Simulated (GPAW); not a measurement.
Consider rock-salt (TiN)1-x(ZrN)x, x = 0.5.

```xyz
16
Lattice="0.0000 4.4090 4.4090 4.4090 0.0000 4.4090 4.4090 4.4090 0.0000" Properties=species:S:1:pos:R:3 pbc="T T T"
Zr    4.4092    8.8142    4.4068
N     2.2053    4.4553    4.3600
Ti    6.6096    6.6129    8.8106
N     4.3608    6.6102    4.4059
Zr    2.2049    0.0035    2.2016
N     4.4574    4.4080    6.6124
Ti    4.4236    6.6151    6.6134
N     6.6118    6.5670    6.6611
Ti    8.8017    6.6078    6.6139
N     2.2054    2.2525    2.1576
Ti    6.6150    4.4100    6.6127
N     4.3613    4.4065    2.2028
Zr    6.6152    6.6120    4.4123
N     4.4573    2.2010    4.4111
Zr    4.4099    4.4072    4.4080
N     6.6136    4.3606    4.4547
```

Absorber: atom 4, with 2 Ti at 2.16 to 2.20 Å, 2 Zr at 2.20 Å, 1 Ti at 2.21 Å and 1 Zr at 2.25 Å (distorted octahedral). Method: GPAW, LDA, excited-electron core hole (neutral cell), 16-atom cell with 6.2 Å between holes, 6×6×6 k points, dipole transitions, Gaussian full width 0.9 eV up to 4 eV, rising linearly to 3.5 eV at 25 eV.

Question: Predict the near-edge structure at the N K edge.

Main maxima up to 24 eV above the zero (height): 2.5 eV (2.21), 6.6 eV (1.41) and 11.9 eV (1.29). A K edge sees empty p states; the first features are N p mixed into the empty d states of the Ti and Zr neighbours, and the broad ones above probably into the cations' higher empty bands. The total-energy difference is 401.62 eV. One term is added: -7.76 eV, since the hole is spin-paired here and a spin-polarised one costs that much less in the free atom (computed apart). The photon energy is then 393.86 eV. The functional leaves an error in such absolute values: in the free atom LDA prices this hole 3.5 eV below PBE (computed apart), and PBE is itself good to a few eV.

The N K spectrum (energy from the lowest empty level; intensity scaled to a mean of 1 over the first 20 eV):

```
E (eV)  isotropic  ε ∥ x  ε ∥ y  ε ∥ z
  -2.0       0.00   0.00   0.00   0.00
  -1.4       0.00   0.00   0.00   0.00
  -0.8       0.03   0.02   0.03   0.02
  -0.2       0.41   0.41   0.54   0.29
   0.4       1.14   1.15   1.47   0.78
   1.0       1.34   1.36   1.44   1.22
   1.6       1.65   1.42   1.01   2.51
   2.2       2.10   1.79   0.79   3.72
   2.8       2.06   2.24   0.67   3.28
   3.4       1.41   1.81   0.45   1.97
   4.0       0.99   0.95   0.54   1.47
   4.6       0.76   0.71   0.80   0.78
   5.2       0.94   1.34   1.16   0.33
   5.8       1.20   1.66   1.48   0.47
   6.4       1.39   1.75   1.73   0.71
   7.0       1.39   1.33   1.98   0.86
   7.6       1.40   0.86   2.57   0.77
   8.2       1.37   0.74   2.66   0.71
   8.8       1.22   0.92   1.81   0.94
   9.4       1.11   1.11   1.02   1.20
  10.0       1.07   1.14   0.73   1.33
  10.6       1.07   1.12   0.70   1.39
  11.2       1.17   1.23   0.81   1.47
  11.8       1.29   1.40   1.03   1.43
  12.4       1.22   1.35   1.15   1.16
  13.0       0.97   1.02   1.04   0.85
  13.6       0.70   0.66   0.77   0.66
  14.2       0.52   0.46   0.53   0.58
  14.8       0.45   0.42   0.39   0.56
  15.4       0.45   0.44   0.34   0.57
  16.0       0.46   0.47   0.35   0.57
  16.6       0.46   0.49   0.37   0.54
  17.2       0.44   0.46   0.38   0.47
  17.8       0.39   0.41   0.36   0.39
  18.4       0.34   0.36   0.34   0.33
  19.0       0.32   0.32   0.32   0.31
  19.6       0.31   0.31   0.32   0.31
  20.2       0.32   0.33   0.32   0.32
  20.8       0.35   0.36   0.33   0.35
  21.4       0.38   0.40   0.36   0.38
  22.0       0.43   0.47   0.41   0.43
  22.6       0.52   0.56   0.49   0.51
  23.2       0.63   0.68   0.60   0.62
  23.8       0.77   0.81   0.74   0.77
  24.4       0.92   0.94   0.90   0.92
  25.0       1.05   1.04   1.04   1.06
  25.6       1.15   1.12   1.16   1.18
  26.2       1.23   1.18   1.26   1.26
  26.8       1.29   1.22   1.34   1.31
  27.4       1.32   1.25   1.40   1.31
  28.0       1.32   1.26   1.41   1.29
  28.6       1.28   1.23   1.36   1.24
  29.2       1.19   1.16   1.26   1.16
  29.8       1.07   1.05   1.10   1.05
```

The holes are only 6.2 Å apart, so the shape is probably not converged with cell size; no larger cell was run here. Lifetime broadening is put in by hand, and intensities beyond about 20 eV depend on it and on the partial waves; weight that the partial waves miss at high energy is lost.

What the underlying runs cost (GPAW, LDA, ZrTiN2, 16 atoms, k-mesh 4×4×4, cutoff 500 eV), all on 4 MPI ranks of Arm Neoverse V1, shared host:

| run | spectrum's k-mesh | empty bands | core hole | wall time |
| --- | --- | --- | --- | --- |
| SCF | – | – | – | 2.8 min |
| core-level spectrum | 6×6×6 | 130 | XCH | 14 min |

[Banner, clock and machine lines of the logs are left out without a mark of their own.]

[Logs are printed without paths, hosts, clocks, repeated set-up lines and the standing remarks that a program may print on its own settings, such as how far it seeks lower states.]

[Hosts, paths, dates, database ids (printed as entryN), source tags and the programs' standing remarks are cut or masked in the printed files.]

[Lists of maxima count a maximum above −3 eV only where it reaches 4 % of the highest in the window and stands out from its surroundings by 2 % of it (1.5 % where it reaches 55 %); shoulders and weaker maxima are passed over, and of the rest the first, up to two pre-edge ones and the few strongest are named.]
